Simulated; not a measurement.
Computed results, one entry a study.

```cif
data_ga3b
_symmetry_space_group_name_H-M 'Pm-3n'
_symmetry_Int_Tables_number 223
_cell_length_a 5.0364
_cell_length_b 5.0364
_cell_length_c 5.0364
_cell_angle_alpha 90.000
_cell_angle_beta 90.000
_cell_angle_gamma 90.000
_cell_volume 127.75
loop_
_atom_site_label
_atom_site_type_symbol
_atom_site_symmetry_multiplicity
_atom_site_Wyckoff_symbol
_atom_site_fract_x
_atom_site_fract_y
_atom_site_fract_z
_atom_site_occupancy
Ga1 Ga 6 c 0.50000 0.25000 0.00000 1
B1 B 2 a 0.50000 0.50000 0.50000 1
_calc_subject 'Ga3B: relaxing a made-up structure'
_calc_method 'DFT, PBE, plane-wave PAW, files of the set soft_1, scalar-relativistic, no spin, cell and ions relaxed at zero pressure; PAW set soft_1'
_calc_program 'unnamed code'
_calc_settings 'cutoff 420 eV, 6×6×6 k-mesh, Fermi-Dirac occupations, smearing width 0.05 eV, PAW set soft 1'
_calc_cost '1 run, 9.4 s in all on 4 threads of Arm Neoverse V1, shared host (the runs of this entry)'
_calc_space_group_relaxed 'Pm-3n'
_calc_conventional_cell 'a = 5.036, b = 5.036, c = 5.036 Å; α = 90.0°, β = 90.0°, γ = 90.0°'
_calc_volume_per_atom '15.97 Å³ (guess 13.67)'
```

[Logs are printed without paths, hosts, clocks, repeated set-up lines and the standing remarks that a program may print on its own settings, such as how far it seeks lower states.]

[Hosts, paths, dates, database ids (printed as entryN), source tags and the programs' standing remarks are cut or masked in the printed files.]
